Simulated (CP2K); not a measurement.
# Near-edge X-ray absorption of 2-methylpyridine by TDDFT, part 2 of 2

Where do the core excitations of 2-methylpyridine lie (N K edge), and which settings decide that?

CP2K 2026.2; core excitations of 2-methylpyridine by linear-response TDDFT with core-valence separation.

So far. Step 4 (GW2X correction, N K edge): Against PBEh(45%) in aug-cc-pVDZ, the leading line moves by +4.71 eV, to 399.58 eV. Step 5 (Another functional, N K edge): Against PBEh(45%) in aug-cc-pVDZ, the leading line moves by +4.81 eV, to 399.68 eV; the strength of N7's goes from 0.0505 to 0.0586. The next line of N7 over the strength cut lies 6.14 eV higher, against 4.76.

### 6. Another basis, N K edge

Level of this step: core excitations by linear-response TDDFT with core-valence separation, all-electron GAPW, PBEh(45%) (CP2K).

Changed: basis from aug-cc-pVDZ to 6-31G*.

File run.inp:

```
&GLOBAL
  PROJECT mol
  RUN_TYPE ENERGY
  PRINT_LEVEL LOW
  PREFERRED_DIAG_LIBRARY SCALAPACK
&END GLOBAL
&FORCE_EVAL
  &DFT
    BASIS_SET_FILE_NAME EMSL_BASIS_SETS
    POTENTIAL_FILE_NAME POTENTIAL
    AUTO_BASIS RI_XAS MEDIUM
    CHARGE 0
    &MGRID
      CUTOFF 300
      REL_CUTOFF 50
      NGRIDS 5
    &END MGRID
    &QS
      METHOD GAPW
    &END QS
    &POISSON
      PERIODIC NONE
      PSOLVER WAVELET
    &END POISSON
    &SCF
      SCF_GUESS ATOMIC
      EPS_SCF 1.0E-07
      MAX_SCF 60
    &END SCF
    &XC
      &XC_FUNCTIONAL
        &HYB_GGA_XC_PBEH
          _BETA 0.45
        &END HYB_GGA_XC_PBEH
      &END XC_FUNCTIONAL
      &HF
        FRACTION 0.45
        &MEMORY
          MAX_MEMORY 6000
        &END MEMORY
      &END HF
    &END XC
    &XAS_TDP
      &DONOR_STATES
        DEFINE_EXCITED BY_INDEX
        ATOM_LIST 7
        STATE_TYPES 1s
        N_SEARCH 7
        LOCALIZE
      &END DONOR_STATES
      TAMM_DANCOFF T
      N_EXCITED 30
      GRID N 150 200
      &KERNEL
        RI_REGION 3
        &XC_FUNCTIONAL
          &HYB_GGA_XC_PBEH
            _BETA 0.45
          &END HYB_GGA_XC_PBEH
        &END XC_FUNCTIONAL
        &EXACT_EXCHANGE
          FRACTION 0.45
        &END EXACT_EXCHANGE
      &END KERNEL
    &END XAS_TDP
    &LOCALIZE
    &END LOCALIZE
  &END DFT
  &SUBSYS
    &CELL
      ABC 14 14 14
      PERIODIC NONE
    &END CELL
    &TOPOLOGY
      &CENTER_COORDINATES
      &END CENTER_COORDINATES
    &END TOPOLOGY
    &COORD
      C     2.213053   -0.254719    0.156264
      C     0.712514   -0.167159    0.053177
      C     0.059954    1.077575    0.016700
      C    -1.327773    1.120560   -0.087318
      C    -2.034533   -0.083004   -0.149375
      C    -1.306834   -1.272505   -0.103319
      N     0.034542   -1.332008   -0.006217
      H     2.697779    0.258012   -0.687485
      H     2.577058    0.222479    1.077784
      H     2.523183   -1.304974    0.155994
      H     0.642279    1.997940    0.070202
      H    -1.850630    2.076837   -0.118793
      H    -3.120585   -0.102335   -0.231348
      H    -1.820007   -2.236700   -0.146267
    &END COORD
    &KIND C
      BASIS_SET 6-31G*
      POTENTIAL ALL
    &END KIND
    &KIND N
      BASIS_SET 6-31G*
      POTENTIAL ALL
    &END KIND
    &KIND H
      BASIS_SET 6-31G*
      POTENTIAL ALL
    &END KIND
  &END SUBSYS
&END FORCE_EVAL
```

Started as:

```console
OMP_NUM_THREADS=2 cp2k.psmp -i run.inp -o run.out
```

Numbers of over 12 decimals in the logs are rounded to 6 here.

Output:

```text
 [... SCF ...]
 Total energy:                                              -287.283246
 [...]
  # Start of calculations for donor state of type 1s for atom   7 of kind N
    The following localized MO(s) have been associated with the donor state(s)
    based on the overlap with the components of a minimal STO basis:
                                             Spin   MO index     overlap(sum)
                                                1          1          0.99666
    The next best overlap for spin 1 is 0.00000 for MO with index    1
    Mulliken population analysis retricted to the associated MO(s) yields:
                                                  Spin  MO index     charge
                                                     1         1      0.997
    Calculations done:
    First singlet XAS excitation energy (eV):                394.885934
  !===========================================================================!
  !     End of TDDFPT driven X-rays absorption spectroscopy calculations      !
  !===========================================================================!
 ENERGY| Total FORCE_EVAL ( QS ) energy [hartree]           -287.283246
```

Run time: 67 s. Hardware: 2 threads of Intel Xeon Platinum 8488C (Sapphire Rapids), shared host; peak memory 1.5 GiB.

Against PBEh(45%) in aug-cc-pVDZ, the leading line moves by +0.02 eV, to 394.89 eV. The next line of N7 over the strength cut lies 6.73 eV higher, against 4.76.

```tsv
atom	energy (eV)	states	strength, one atom
N7 (bonded to 2 C)	394.89	1	0.0502
	401.62	1	0.0043
	401.87	1	0.0080
	402.09	1	0.0088
```

### 7. A changed run, N K edge

In this try the input is made faulty on purpose, to show what that does.

File run.inp:

```
&GLOBAL
  PROJECT mol
  RUN_TYPE ENERGY
  PRINT_LEVEL LOW
  PREFERRED_DIAG_LIBRARY SCALAPACK
&END GLOBAL
&FORCE_EVAL
  &DFT
    BASIS_SET_FILE_NAME EMSL_BASIS_SETS
    POTENTIAL_FILE_NAME POTENTIAL
    AUTO_BASIS RI_XAS MEDIUM
    CHARGE 0
    &MGRID
      CUTOFF 300
      REL_CUTOFF 50
      NGRIDS 5
    &END MGRID
    &QS
      METHOD GAPW
    &END QS
    &POISSON
      PERIODIC NONE
      PSOLVER WAVELET
    &END POISSON
    &SCF
      SCF_GUESS RESTART
      EPS_SCF 1.0E-07
      MAX_SCF 60
    &END SCF
    &XC
      &XC_FUNCTIONAL
        &HYB_GGA_XC_PBEH
          _BETA 0.45
        &END HYB_GGA_XC_PBEH
      &END XC_FUNCTIONAL
      &HF
        FRACTION 0.45
        &MEMORY
          MAX_MEMORY 6000
        &END MEMORY
      &END HF
    &END XC
    &XAS_TDP
      &DONOR_STATES
        DEFINE_EXCITED BY_INDEX
        ATOM_LIST 7
        STATE_TYPES 1s
        N_SEARCH 7
        LOCALIZE
      &END DONOR_STATES
      TAMM_DANCOFF T
      N_EXCITED 30
      GRID N 10 15
      &KERNEL
        RI_REGION 3
        &XC_FUNCTIONAL
          &HYB_GGA_XC_PBEH
            _BETA 0.45
          &END HYB_GGA_XC_PBEH
        &END XC_FUNCTIONAL
        &EXACT_EXCHANGE
          FRACTION 0.45
        &END EXACT_EXCHANGE
      &END KERNEL
    &END XAS_TDP
    &LOCALIZE
    &END LOCALIZE
  &END DFT
  &SUBSYS
    &CELL
      ABC 14 14 14
      PERIODIC NONE
    &END CELL
    &TOPOLOGY
      &CENTER_COORDINATES
      &END CENTER_COORDINATES
    &END TOPOLOGY
    &COORD
      C     2.213053   -0.254719    0.156264
      C     0.712514   -0.167159    0.053177
      C     0.059954    1.077575    0.016700
      C    -1.327773    1.120560   -0.087318
      C    -2.034533   -0.083004   -0.149375
      C    -1.306834   -1.272505   -0.103319
      N     0.034542   -1.332008   -0.006217
      H     2.697779    0.258012   -0.687485
      H     2.577058    0.222479    1.077784
      H     2.523183   -1.304974    0.155994
      H     0.642279    1.997940    0.070202
      H    -1.850630    2.076837   -0.118793
      H    -3.120585   -0.102335   -0.231348
      H    -1.820007   -2.236700   -0.146267
    &END COORD
    &KIND C
      BASIS_SET aug-cc-pVDZ
      POTENTIAL ALL
    &END KIND
    &KIND N
      BASIS_SET aug-cc-pVDZ
      POTENTIAL ALL
    &END KIND
    &KIND H
      BASIS_SET aug-cc-pVDZ
      POTENTIAL ALL
    &END KIND
  &END SUBSYS
&END FORCE_EVAL
```

Output:

```text
 [... SCF ...]
 Total energy:                                              -287.321840
 [...]
  # Start of calculations for donor state of type 1s for atom   7 of kind N
    The following localized MO(s) have been associated with the donor state(s)
    based on the overlap with the components of a minimal STO basis:
                                             Spin   MO index     overlap(sum)
                                                1          1          0.99107
    The next best overlap for spin 1 is 0.00000 for MO with index    1
    Mulliken population analysis retricted to the associated MO(s) yields:
                                                  Spin  MO index     charge
                                                     1         1      0.991
    Calculations done:
    First singlet XAS excitation energy (eV):                394.892407
  !===========================================================================!
  !     End of TDDFPT driven X-rays absorption spectroscopy calculations      !
  !===========================================================================!
 ENERGY| Total FORCE_EVAL ( QS ) energy [hartree]           -287.321840
```

It took 34 s on 2 threads; peak memory 2.6 GiB; 60 s of CPU time.

The input has a fault: the atomic grid of the kernel is far too coarse. Against PBEh(45%) in aug-cc-pVDZ, the leading line moves by +0.02 eV, to 394.89 eV.

```tsv
atom	energy (eV)	states	strength, one atom
N7 (bonded to 2 C)	394.89	1	0.0503
	399.63	1	0.0023
	400.74	1	0.0029
	401.30	1	0.0018
```

### 8. The N K edge level by level

```tsv
level	exact exchange (%)	N7 (eV)
PBEh(45%)	45	394.87
PBEh(60%)	60	399.68
PBEh(45%) + GW2X	45	399.58
```

Leading lines.

### 9. Results

* N 1s ionisation energy, PBEh(45%) + GW2X: N7 405.12 eV
* N K edge, leading lines, PBEh(45%) + GW2X: N7 399.58 eV

At the N K edge the leading line of N7 moves from 394.9 eV (PBEh(45%)) to 399.7 eV (PBEh(60%)); with GW2X it lies at 399.6 eV (PBEh(45%)). Lines are vertical, at one geometry, with no vibrational structure. GW2X ionisation energies and lines can be off by 1 to 2 eV either way, and a good line position may hide errors that cancel. These values hold no scalar relativity, about 0.2 eV for N 1s. Rydberg lines, and the discretised continuum above threshold, depend on the basis and the box.

[Banner, clock and machine lines of the logs are left out without a mark of their own.]

[Logs are printed without paths, hosts, clocks, repeated set-up lines and the standing remarks that a program may print on its own settings, such as how far it seeks lower states.]

[Hosts, paths, dates, database ids (printed as entryN), source tags and the programs' standing remarks are cut or masked in the printed files.]
